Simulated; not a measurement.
## Charge state 0 of C_i (6-fold void) in SiC (F-43m)

Wanted: the geometry of C_i (6-fold void) at charge 0 in SiC (F-43m), and the states that it brings. We take a cell of 54 host atoms with 1 C put in.

Calculated with an electronic-structure code; plane-wave PAW DFT, r2SCAN; relaxation and single points of a defect supercell.

## 1. The structure

The cell holds 55 atoms: 27 Si and 28 C. Cell: a = 9.242 Å, b = 9.242 Å, c = 9.242 Å, α = 60.0°, β = 60.0°, γ = 60.0°. It derives from SiC (space group F-43m). Nearest the centre at fractional (0.208, 0.208, 0.708): C55 at 0.00 Å, C6 at 1.81 Å, Si23 at 1.81 Å, Si11 at 1.81 Å, C24 at 1.81 Å, C12 at 1.81 Å, Si29 at 1.81 Å, C22 at 2.83 Å.

Known beforehand: the electronic dielectric constant, 7.06, and the static one, 10.43, computed on the host (DFPT, PBEsol, on the r2SCAN cell), and a cell off the functional's own equilibrium shifts the ionic part.

The cell's shortest repeat is 9.2 Å.

## 2. Relaxation, r2SCAN

Each atom starts 0.05 Å or so off its site in a random direction: a symmetric start keeps its symmetry, and would miss off-centre moves and Jahn–Teller distortions. Forces are taken on a 2×2×2 shifted mesh.

The input, q0.relax/input.yaml:

```yaml
crystal:
  lattice:
    - [0.0, 6.53488873, 6.53488873]
    - [6.53488873, 0.0, 6.53488873]
    - [6.53488873, 6.53488873, 0.0]
  atoms:
    - { symbol: Si, position: [0.0, 0.0, 0.0] }
    - { symbol: C, position: [0.08333333, 0.08333333, 0.08333333] }
    - { symbol: Si, position: [0.0, 0.0, 0.33333333] }
    - { symbol: C, position: [0.08333333, 0.08333333, 0.41666667] }
    - { symbol: Si, position: [0.0, 0.0, 0.66666667] }
    - { symbol: C, position: [0.08333333, 0.08333333, 0.75] }
    - { symbol: Si, position: [0.0, 0.33333333, 0.0] }
    - { symbol: C, position: [0.08333333, 0.41666667, 0.08333333] }
    - { symbol: Si, position: [0.0, 0.33333333, 0.33333333] }
    - { symbol: C, position: [0.08333333, 0.41666667, 0.41666667] }
    - { symbol: Si, position: [0.0, 0.33333333, 0.66666667] }
    - { symbol: C, position: [0.08333333, 0.41666667, 0.75] }
    - { symbol: Si, position: [0.0, 0.66666667, 0.0] }
    - { symbol: C, position: [0.08333333, 0.75, 0.08333333] }
    - { symbol: Si, position: [0.0, 0.66666667, 0.33333333] }
    - { symbol: C, position: [0.08333333, 0.75, 0.41666667] }
    - { symbol: Si, position: [0.0, 0.66666667, 0.66666667] }
    - { symbol: C, position: [0.08333333, 0.75, 0.75] }
    - { symbol: Si, position: [0.33333333, 0.0, 0.0] }
    - { symbol: C, position: [0.41666667, 0.08333333, 0.08333333] }
    - { symbol: Si, position: [0.33333333, 0.0, 0.33333333] }
    - { symbol: C, position: [0.41666667, 0.08333333, 0.41666667] }
    - { symbol: Si, position: [0.33333333, 0.0, 0.66666667] }
    - { symbol: C, position: [0.41666667, 0.08333333, 0.75] }
    - { symbol: Si, position: [0.33333333, 0.33333333, 0.0] }
    - { symbol: C, position: [0.41666667, 0.41666667, 0.08333333] }
    - { symbol: Si, position: [0.33333333, 0.33333333, 0.33333333] }
    - { symbol: C, position: [0.41666667, 0.41666667, 0.41666667] }
    - { symbol: Si, position: [0.33333333, 0.33333333, 0.66666667] }
    - { symbol: C, position: [0.41666667, 0.41666667, 0.75] }
    - { symbol: Si, position: [0.33333333, 0.66666667, 0.0] }
    - { symbol: C, position: [0.41666667, 0.75, 0.08333333] }
    - { symbol: Si, position: [0.33333333, 0.66666667, 0.33333333] }
    - { symbol: C, position: [0.41666667, 0.75, 0.41666667] }
    - { symbol: Si, position: [0.33333333, 0.66666667, 0.66666667] }
    - { symbol: C, position: [0.41666667, 0.75, 0.75] }
    - { symbol: Si, position: [0.66666667, 0.0, 0.0] }
    - { symbol: C, position: [0.75, 0.08333333, 0.08333333] }
    - { symbol: Si, position: [0.66666667, 0.0, 0.33333333] }
    - { symbol: C, position: [0.75, 0.08333333, 0.41666667] }
    - { symbol: Si, position: [0.66666667, 0.0, 0.66666667] }
    - { symbol: C, position: [0.75, 0.08333333, 0.75] }
    - { symbol: Si, position: [0.66666667, 0.33333333, 0.0] }
    - { symbol: C, position: [0.75, 0.41666667, 0.08333333] }
    - { symbol: Si, position: [0.66666667, 0.33333333, 0.33333333] }
    - { symbol: C, position: [0.75, 0.41666667, 0.41666667] }
    - { symbol: Si, position: [0.66666667, 0.33333333, 0.66666667] }
    - { symbol: C, position: [0.75, 0.41666667, 0.75] }
    - { symbol: Si, position: [0.66666667, 0.66666667, 0.0] }
    - { symbol: C, position: [0.75, 0.75, 0.08333333] }
    - { symbol: Si, position: [0.66666667, 0.66666667, 0.33333333] }
    - { symbol: C, position: [0.75, 0.75, 0.41666667] }
    - { symbol: Si, position: [0.66666667, 0.66666667, 0.66666667] }
    - { symbol: C, position: [0.75, 0.75, 0.75] }
    - { symbol: C, position: [0.208333, 0.208333, 0.708333] }
  host:
    repeats: [3, 3, 3]
    atoms:
      - { symbol: Si, position: [0.0, 0.0, 0.0] }
      - { symbol: C, position: [0.25, 0.25, 0.25] }
basis:
  ecutwfc: 500
  xc_grid: 2
hamiltonian:
  xc: r2scan
  pseudopotentials: { kind: paw, paw: { folder: soft_1 } }
kpoints:
  mp_grid: { grid: [2, 2, 2], shift: [0.5, 0.5, 0.5] }
scf:
  occupations: { method: fixed }
  max_iter: 60
output:
  forces: true
  charged_corrections:
    epsilon: 7.06
    static_epsilon: 10.43
    defect_position: [0.208333, 0.208333, 0.708333]
relax:
  f_tol: 0.02
  max_steps: 80
  random_displacement: { amplitude: 0.05, seed: 6891 }
checkpoint:
  write: "../q0.relax.run"
  compress: false
  write_wavefunctions: true
  write_every: 100000
```

On the command line:

```console
$ dft run input.yaml --threads 4 --pin off --max-ram 7536MiB --backend cpu --events-out ev --progress --plain --runs-dir out
```

Numbers of over 12 decimals in the logs are rounded to 6 here.

What it wrote:

```text
[... repeated set-up lines and file paths are left out, and long positions are rounded to six places ...]
Engine: dft, x86_64-unknown-linux-gnu
Pseudopotentials: kind: paw
Pseudopotential: Si, paw, valence charge 4, recommended cutoff 500 eV (meta_gga), soft_1/Si.paw
Pseudopotential: C, paw, valence charge 4, recommended cutoff 500 eV (meta_gga), soft_1/C.paw
Functional definition: r2SCAN
  parameter k0 = 0.174
  parameter k1 = 0.065
  parameter a1 = 4.9479
  exchange = r2scan_x(k0 = k0, k1 = k1, a1 = a1)
  correlation = r2scan_c
Crystal: 55 atoms, lattice volume = 558.142 Å³
Basis set: ecut = 500 eV, 14163 PW (Γ), exchange–correlation on 144×144×144 points (8 copies of the dense FFT grid, shifted against one another)
Bands: 165, of which v1, the nominal top of the filled ones, is band 110 counted from 1 (109 counted from 0)
Symmetry: 1 space group operations
k-points: 4 of 8 (time reversal used)
Non-local potential: Si, projectors of the file, l = 0: 2, l = 1: 2, l = 2: 1
Non-local potential: C, projectors of the file, l = 0: 2, l = 1: 2, l = 2: 1
PAW form: soft (Blöchl's): semilocal exchange-correlation on the pseudo side does not see the compensation charge
PAW frozen core: Si, regenerated for the run's functional (the file was generated under x = pbe(κ = 0.804, μ = 0.219515), c = pbe(β = 0.066725))
PAW frozen core: C, regenerated for the run's functional (the file was generated under x = pbe(κ = 0.804, μ = 0.219515), c = pbe(β = 0.066725))
PAW one-centre angular grid: Si, 302 points (default); XC on 160 Gauss nodes
PAW one-centre angular grid: C, 302 points (default); XC on 219 of its mesh's 2255 points in the sphere
Initial density: superposition of atomic densities (chi_scale 0.1, normalization cell, long waves kept (reshape's long-wave potential 0.08 eV rms))
Initial wavefunctions: pseudopotential atomic-orbital guess
Functional: x = r2scan, c = r2scan; τ floored in thin density (d = 2e-4 eV/Å³)
SCF iter   1: F=—  HF=-24333.764242 eV  |F-HF|=—  |Δ(HF+E_count)|=         —  Δρ=1.33e-1  dr2=1.21e2  dr2_τ=1.40e1  ethr=3.10e-3  ⟨swp⟩=5.0  Hψ=2313  notcnv=0  defer=211
preconditioner: auto → Resta (q_TF=auto, 2.336 Å⁻¹)  ε∞=3.9  [insulator: Δε(μ)=0.551 eV  Ē_g=13.586 eV  n_scr=112 (ndim 8)  ℏωp=23.3 eV  f_vac=0.000  ε∞_Penn≈3.9]
SCF iter   2: F=—  HF=-24304.011181 eV  |F-HF|=—  |Δ(HF+E_count)|=    2.98e1  Δρ=4.95e-2  dr2=1.29e1  dr2_τ=1.34e0  ethr=3.10e-3  ⟨swp⟩=3.0  Hψ=1424  notcnv=0  defer=204
SCF iter   3: F=—  HF=-24304.663683 eV  |F-HF|=—  |Δ(HF+E_count)|=   6.53e-1  Δρ=1.88e-2  dr2=1.31e0  dr2_τ=4.70e-2  ethr=3.10e-3  ⟨swp⟩=2.5  Hψ=886  notcnv=0  defer=209
SCF iter   4: F=—  HF=-24304.933317 eV  |F-HF|=—  |Δ(HF+E_count)|=   2.70e-1  Δρ=4.37e-3  dr2=2.16e-1  dr2_τ=1.52e-2  ethr=5.96e-4  ⟨swp⟩=4.0  Hψ=1144  notcnv=0  defer=212
SCF iter   5: F=—  HF=-24304.902428 eV  |F-HF|=—  |Δ(HF+E_count)|=   3.09e-2  Δρ=1.11e-3  dr2=5.73e-3  dr2_τ=4.84e-4  ethr=9.81e-5  ⟨swp⟩=3.0  Hψ=814  notcnv=0  defer=212
SCF iter   6: F=—  HF=-24304.903247 eV  |F-HF|=—  |Δ(HF+E_count)|=   8.19e-4  Δρ=2.97e-4  dr2=5.52e-4  dr2_τ=4.75e-5  ethr=2.61e-6  ⟨swp⟩=2.0  Hψ=1077  notcnv=0  defer=212
SCF iter   7: F=—  HF=-24304.903338 eV  |F-HF|=—  |Δ(HF+E_count)|=   9.03e-5  Δρ=9.99e-5  dr2=7.60e-5  dr2_τ=5.42e-6  ethr=2.51e-7  ⟨swp⟩=2.0  Hψ=906  notcnv=0  defer=212
SCF iter   8: F=-24304.903334 eV  HF=-24304.903336 eV  |F-HF|=1.37e-6  |Δ(HF+E_count)|=   1.73e-6  Δρ=3.18e-5  dr2=5.28e-6  dr2_τ=3.45e-7  ethr=4.55e-9  ⟨swp⟩=4.0  Hψ=2440  notcnv=0
SCF 1 converged in 8 iterations: F = -24304.903334 eV  dr2 = 5.28e-6
  greatest PAW one-centre occupation: 0.759 electrons in one spin orbital (limit 2), on the C atom at site 54 (counted from 0), in its partial waves of l = 0
relax step   1: F+E_penalty+E_count = -24304.90333448 eV  Δ(F+E_penalty+E_count) = +0.000e0 eV  max|allowed force component| = 5.067e0 eV/Å  Δτ_max = 0.0000 Å  (8 SCF iters, dr2 threshold 1.00e-5 eV, accepted)
[... the SCF cycles and remarks between the steps are left out from here to the last step ...]
relax step   2: F+E_penalty+E_count = -24306.91222467 eV  Δ(F+E_penalty+E_count) = -2.009e0 eV  max|allowed force component| = 2.948e0 eV/Å  Δτ_max = 0.0624 Å  (6 SCF iters, dr2 threshold 1.00e-4 eV, accepted)
relax step   3: F+E_penalty+E_count = -24307.77939100 eV  Δ(F+E_penalty+E_count) = -8.672e-1 eV  max|allowed force component| = 8.277e-1 eV/Å  Δτ_max = 0.2000 Å  (6 SCF iters, dr2 threshold 1.00e-4 eV, accepted)
relax step   4: F+E_penalty+E_count = -24307.99397702 eV  Δ(F+E_penalty+E_count) = -2.146e-1 eV  max|allowed force component| = 1.116e0 eV/Å  Δτ_max = 0.0681 Å  (5 SCF iters, dr2 threshold 5.40e-5 eV, accepted)
relax step   5: F+E_penalty+E_count = -24308.45397200 eV  Δ(F+E_penalty+E_count) = -4.600e-1 eV  max|allowed force component| = 1.193e0 eV/Å  Δτ_max = 0.2000 Å  (6 SCF iters, dr2 threshold 9.82e-5 eV, accepted)
relax step   6: F+E_penalty+E_count = -24308.50643683 eV  Δ(F+E_penalty+E_count) = -5.246e-2 eV  max|allowed force component| = 3.213e0 eV/Å  Δτ_max = 0.1960 Å  (6 SCF iters, dr2 threshold 1.00e-4 eV, accepted)
relax step   7: F+E_penalty+E_count = -24309.27086423 eV  Δ(F+E_penalty+E_count) = -7.644e-1 eV  max|allowed force component| = 2.444e0 eV/Å  Δτ_max = 0.2000 Å  (7 SCF iters, dr2 threshold 1.00e-4 eV, accepted)
relax step   8: F+E_penalty+E_count = -24309.84575291 eV  Δ(F+E_penalty+E_count) = -5.749e-1 eV  max|allowed force component| = 1.132e0 eV/Å  Δτ_max = 0.1961 Å  (7 SCF iters, dr2 threshold 1.00e-4 eV, accepted)
relax step   9: F+E_penalty+E_count = -24310.08663733 eV  Δ(F+E_penalty+E_count) = -2.409e-1 eV  max|allowed force component| = 4.895e-1 eV/Å  Δτ_max = 0.2000 Å  (6 SCF iters, dr2 threshold 1.00e-4 eV, accepted)
relax step  10: F+E_penalty+E_count = -24310.10224176 eV  Δ(F+E_penalty+E_count) = -1.560e-2 eV  max|allowed force component| = 2.291e-1 eV/Å  Δτ_max = 0.0744 Å  (5 SCF iters, dr2 threshold 4.48e-5 eV, accepted)
relax step  11: F+E_penalty+E_count = -24310.10118711 eV  Δ(F+E_penalty+E_count) = +1.055e-3 eV  max|allowed force component| = 2.206e-1 eV/Å  Δτ_max = 0.0715 Å  (7 SCF iters, dr2 threshold 9.82e-6 eV, rejected (line search))
relax step  12: F+E_penalty+E_count = -24310.11132378 eV  Δ(F+E_penalty+E_count) = -9.082e-3 eV  max|allowed force component| = 1.546e-1 eV/Å  Δτ_max = 0.0347 Å  (8 SCF iters, accepted)
relax step  13: F+E_penalty+E_count = -24310.11574878 eV  Δ(F+E_penalty+E_count) = -4.425e-3 eV  max|allowed force component| = 1.200e-1 eV/Å  Δτ_max = 0.0309 Å  (6 SCF iters, dr2 threshold 5.24e-6 eV, accepted)
relax step  14: F+E_penalty+E_count = -24310.12802574 eV  Δ(F+E_penalty+E_count) = -1.228e-2 eV  max|allowed force component| = 6.894e-1 eV/Å  Δτ_max = 0.1465 Å  (6 SCF iters, dr2 threshold 6.56e-6 eV, accepted)
relax step  15: F+E_penalty+E_count = -24310.17443990 eV  Δ(F+E_penalty+E_count) = -4.641e-2 eV  max|allowed force component| = 1.094e0 eV/Å  Δτ_max = 0.0736 Å  (5 SCF iters, dr2 threshold 1.00e-4 eV, accepted)
relax step  16: F+E_penalty+E_count = -24310.27068293 eV  Δ(F+E_penalty+E_count) = -9.624e-2 eV  max|allowed force component| = 1.507e0 eV/Å  Δτ_max = 0.1086 Å  (5 SCF iters, dr2 threshold 1.00e-4 eV, accepted)
relax step  17: F+E_penalty+E_count = -24310.44525903 eV  Δ(F+E_penalty+E_count) = -1.746e-1 eV  max|allowed force component| = 1.238e0 eV/Å  Δτ_max = 0.0873 Å  (5 SCF iters, dr2 threshold 1.00e-4 eV, accepted)
relax step  18: F+E_penalty+E_count = -24310.11645147 eV  Δ(F+E_penalty+E_count) = +3.288e-1 eV  max|allowed force component| = 2.686e0 eV/Å  Δτ_max = 0.1970 Å  (6 SCF iters, dr2 threshold 1.00e-4 eV, rejected (line search))
relax step  19: F+E_penalty+E_count = -24310.44974586 eV  Δ(F+E_penalty+E_count) = -4.487e-3 eV  max|allowed force component| = 8.721e-1 eV/Å  Δτ_max = 0.0957 Å  (8 SCF iters, accepted)
relax step  20: F+E_penalty+E_count = -24310.40817561 eV  Δ(F+E_penalty+E_count) = +4.157e-2 eV  max|allowed force component| = 1.413e0 eV/Å  Δτ_max = 0.1000 Å  (5 SCF iters, dr2 threshold 1.00e-4 eV, rejected (line search))
relax step  21: F+E_penalty+E_count = -24310.51259741 eV  Δ(F+E_penalty+E_count) = -6.285e-2 eV  max|allowed force component| = 2.529e-1 eV/Å  Δτ_max = 0.0487 Å  (7 SCF iters, accepted)
relax step  22: F+E_penalty+E_count = -24310.51081851 eV  Δ(F+E_penalty+E_count) = +1.779e-3 eV  max|allowed force component| = 5.013e-1 eV/Å  Δτ_max = 0.0332 Å  (5 SCF iters, dr2 threshold 5.38e-6 eV, rejected (line search))
relax step  23: F+E_penalty+E_count = -24310.51851414 eV  Δ(F+E_penalty+E_count) = -5.917e-3 eV  max|allowed force component| = 5.424e-2 eV/Å  Δτ_max = 0.0166 Å  (6 SCF iters, accepted)
SCF iter   1: F=—  HF=-24310.519176 eV  |F-HF|=—  |Δ(HF+E_count)|=         —  Δρ=2.82e-4  dr2=4.18e-4  dr2_τ=3.54e-4  ethr=1.46e-6  ⟨swp⟩=5.0  Hψ=1320  notcnv=0  defer=212
SCF iter   2: F=—  HF=-24310.519160 eV  |F-HF|=—  |Δ(HF+E_count)|=   1.61e-5  Δρ=1.49e-4  dr2=1.00e-4  dr2_τ=1.34e-6  ethr=1.90e-7  ⟨swp⟩=2.0  Hψ=1132  notcnv=0  defer=212
SCF iter   3: F=—  HF=-24310.519140 eV  |F-HF|=—  |Δ(HF+E_count)|=   1.97e-5  Δρ=2.87e-5  dr2=3.99e-6  dr2_τ=7.59e-7  ethr=4.56e-8  ⟨swp⟩=2.0  Hψ=905  notcnv=0  defer=195
SCF iter   4: F=—  HF=-24310.518917 eV  |F-HF|=—  |Δ(HF+E_count)|=   2.23e-4  Δρ=9.38e-6  dr2=3.69e-7  dr2_τ=3.53e-8  ethr=1.82e-9  ⟨swp⟩=2.8  Hψ=908  notcnv=0  defer=195
SCF iter   5: F=-24310.518917 eV  HF=-24310.518917 eV  |F-HF|=2.39e-9  |Δ(HF+E_count)|=   1.23e-7  Δρ=2.46e-6  dr2=3.03e-8  dr2_τ=2.89e-9  ethr=4.55e-11  ⟨swp⟩=5.0  Hψ=2328  notcnv=0
SCF 24 converged in 5 iterations: F = -24310.518917 eV  dr2 = 3.03e-8
relax step  24: F+E_penalty+E_count = -24310.51891709 eV  Δ(F+E_penalty+E_count) = -4.029e-4 eV  max|allowed force component| = 8.686e-3 eV/Å  Δτ_max = 0.0038 Å  (5 SCF iters, accepted)
NSCF: frozen V_eff on 4 k-points
the band table was solved once a step of the walk had ended and its energy, with any forces and stress, was formed, with the checks that follow a solve (3726 applications of the Hamiltonian). They found nothing against the state; [...]
iter 1 solved again at ethr=1.38e-11 eV; its pass at ethr=3.10e-3 eV (dr2=3.03e-8 eV) is discarded
SCF iter   1: F=—  HF=-24310.518917 eV  |F-HF|=—  |Δ(HF+E_count)|=         —  Δρ=2.46e-6  dr2=3.03e-8  dr2_τ=2.89e-9  ethr=1.38e-11  ⟨swp⟩=1.0  Hψ=1836  notcnv=0
SCF iter   2: F=-24310.518917 eV  HF=-24310.518917 eV  |F-HF|=5.24e-9  |Δ(HF+E_count)|=   5.83e-9  Δρ=1.41e-6  dr2=7.86e-9  dr2_τ=3.11e-10  ethr=1.38e-11  ⟨swp⟩=4.0  Hψ=1571  notcnv=0
SCF 25 converged in 2 iterations: F = -24310.518917 eV  dr2 = 7.86e-9
NSCF: frozen V_eff on 4 k-points
the band table was solved once a step of the walk had ended and its energy, with any forces and stress, was formed, with the checks that follow a solve (2467 applications of the Hamiltonian). They found nothing against the state; [...]
SCF converged after 2 iterations
Free energy (F): -24310.518917 eV
Harris-Foulkes:  -24310.518917 eV  (|F-HF|=5.24e-9)
Internal energy: -24310.518917 eV  (E = F + TS)
E sigma→0 (E₀):  -24310.518917 eV
Fermi energy:    10.980067 eV
--- Per-component energies (eV) ---
  E_band       = 720.116509
  E_kinetic    = 3722.690779
  E_local      = -2688.441465  (includes V_loc(G=0)·N_el)
  E_nonlocal   = 1216.832531
  E_hartree    = 916.954059
  E_xc         = -2791.816563
  E_vxc        = -3254.049508  (∫ρ·V_xc dr)
  E_paw        = -16841.096584  (= ΣΔE_a)
  E_vpaw       = -262.789449  (= ΣTr[D̂ρ^β])
  E_aug_tail   = 0.000397  (compensation charges beyond the density's cutoff)
  E_vtau       = 151.965053  (kinetic-family band-sum trace: ∫τ·v_τ [+ j·A + Jᵃ·Aᵃ] dr)
  E_ewald      = -7842.884709
  E_core_change = -2.757362  (= ΣΔE_core)
  E_smearing   = -0.000000  (= −TS)
  E_closure    = 0.000000  (closes the sum)
  Σ components = -24310.518917   (vs F -24310.518917, Δ=0.00e0)
--- Forces (eV/Å), atoms counted from 1 ---
  atom   1  Si     0.00107663     0.00204339     0.00167466
  atom   2  C      0.00043172    -0.00498640     0.00164250
  [... 3 atoms left out ...]
  atom   6  C      0.00151237    -0.00328096     0.00120866
  [... 3 atoms left out ...]
  atom  10  C      0.00158593     0.00037748     0.00123598
  atom  11  Si    -0.00174161     0.00410827    -0.00215801
  atom  12  C     -0.00119178    -0.00149889     0.00024947
  [... 9 atoms left out ...]
  atom  22  C      0.00059063     0.00112400     0.00074105
  atom  23  Si    -0.00575486     0.00088811     0.00370286
  atom  24  C     -0.00561288    -0.00102990    -0.00772732
  [... 4 atoms left out ...]
  atom  29  Si     0.00027481     0.00035420    -0.00446748
  [... 25 atoms left out ...]
  atom  55  C      0.00871493     0.00438349     0.00361757
  max |Σ_I F_I| component: 2.59e-3 eV/Å
--- Band table (eV) ---
  k-point 0: bands = ["-7.3180", "-6.2628", "-5.4381", "-4.9409", [... 157 left out ...] "18.3621", "18.3967", "18.5749", "18.6351"]
  k-point 1: bands = ["-7.2512", "-6.1202", "-5.7356", "-5.4141", [... 157 left out ...] "18.1764", "18.1959", "18.3618", "18.4278"]
  [... further k-points left out ...]
--- Relaxed structure (24 steps of the walk, 20 accepted, 0 SCFs on fresh bases) ---
  F+E_penalty+E_count = -24310.51891709 eV   max|allowed force component| = 8.686e-3 eV/Å
  atoms:
    - { symbol: Si, position: [-0.007247, 0.003578, 0.000584] }
    - { symbol: C, position: [0.072260, 0.085524, 0.088900] }
    [... 3 atoms left out ...]
    - { symbol: C, position: [0.074300, 0.087599, 0.749799] }
    [... 3 atoms left out ...]
    - { symbol: C, position: [0.078514, 0.419550, 0.414718] }
    - { symbol: Si, position: [-0.007089, 0.337366, 0.664709] }
    - { symbol: C, position: [0.074285, 0.420653, 0.749765] }
    [... 9 atoms left out ...]
    - { symbol: C, position: [0.412948, 0.086422, 0.414593] }
    - { symbol: Si, position: [0.318399, 0.005500, 0.661014] }
    - { symbol: C, position: [0.509076, 0.016216, 0.790161] }
    [... 4 atoms left out ...]
    - { symbol: Si, position: [0.318297, 0.347930, 0.660778] }
    [... 25 atoms left out ...]
    - { symbol: C, position: [0.348672, 0.109554, 0.765722] }
```

The job ended after 8.5 min (4 threads of Intel Xeon Platinum 8259CL at 2.50GHz (Skylake/Cascade Lake), shared host; peak memory 2.8 GiB; 30 min of CPU time).

Step by step (22 of 24):

| step | energy less that of the first step (eV) | largest force component (eV/Å) |
| --- | --- | --- |
| 1 | 0.0000 | 5.0670 |
| 2 | -2.0089 | 2.9476 |
| 3 | -2.8761 | 0.8277 |
| 4 | -3.0906 | 1.1159 |
| 5 | -3.5506 | 1.1927 |
| 6 | -3.6031 | 3.2130 |
| 8 | -4.9424 | 1.1318 |
| 9 | -5.1833 | 0.4895 |
| 10 | -5.1989 | 0.2291 |
| 11 | -5.1979 | 0.2206 |
| 12 | -5.2080 | 0.1546 |
| 13 | -5.2124 | 0.1200 |
| 14 | -5.2247 | 0.6894 |
| 15 | -5.2711 | 1.0942 |
| 16 | -5.3673 | 1.5068 |
| 17 | -5.5419 | 1.2379 |
| 19 | -5.5464 | 0.8721 |
| 20 | -5.5048 | 1.4134 |
| 21 | -5.6093 | 0.2529 |
| 22 | -5.6075 | 0.5013 |
| 23 | -5.6152 | 0.0542 |
| 24 | -5.6156 | 0.0087 |

Relaxation steps 11, 18, 20, 22 were tried and not accepted.

The atoms that moved most (Å, from the sites as typed, ahead of the random displacement, the mean shift of all atoms taken out):

| atom | dx | dy | dz | length |
| --- | --- | --- | --- | --- |
| C55 | -0.263 | 1.293 | 0.271 | 1.347 |
| C24 | -0.169 | 0.868 | 0.164 | 0.899 |
| Si41 | -0.246 | 0.209 | 0.242 | 0.403 |
| Si29 | 0.064 | -0.135 | -0.004 | 0.150 |
| Si23 | 0.007 | -0.133 | -0.062 | 0.147 |
| C54 | -0.091 | 0.029 | -0.009 | 0.096 |
| Si19 | 0.066 | -0.013 | -0.066 | 0.094 |
| C42 | 0.009 | 0.027 | 0.088 | 0.093 |

The largest force component ends at 0.0087 eV/Å, within the tolerance of 0.02 eV/Å. The energy fell by 5.62 eV, counted from the randomly displaced start.

Neighbours of C55 at the end:

| atom | distance (Å) |
| --- | --- |
| C24 | 1.362 |
| Si29 | 1.841 |
| Si23 | 1.847 |
| Si19 | 1.883 |
| C12 | 2.716 |
| C6 | 2.722 |
| C2 | 2.787 |
| Si41 | 2.806 |

Among the bonds that opened: C24–Si29 1.89 to 2.64 Å; C24–Si23 1.89 to 2.63 Å.

Among the atoms that came to bonding distance: Si19–C55 1.88 Å (from 2.83); C24–C55 1.36 Å (from 1.81).

(Continued in part 2 of 2.)

[Logs are printed without paths, hosts, clocks, repeated set-up lines and the standing remarks that a program may print on its own settings, such as how far it seeks lower states.]

[Hosts, paths, dates, database ids (printed as entryN), source tags and the programs' standing remarks are cut or masked in the printed files.]

[A defect's name tells the site on which it was built; relaxed atoms can leave that site.]

[For some hosts the program warned that the k-mesh of the response run may be too coarse for force constants and the static dielectric constant; such warnings are not shown here.]
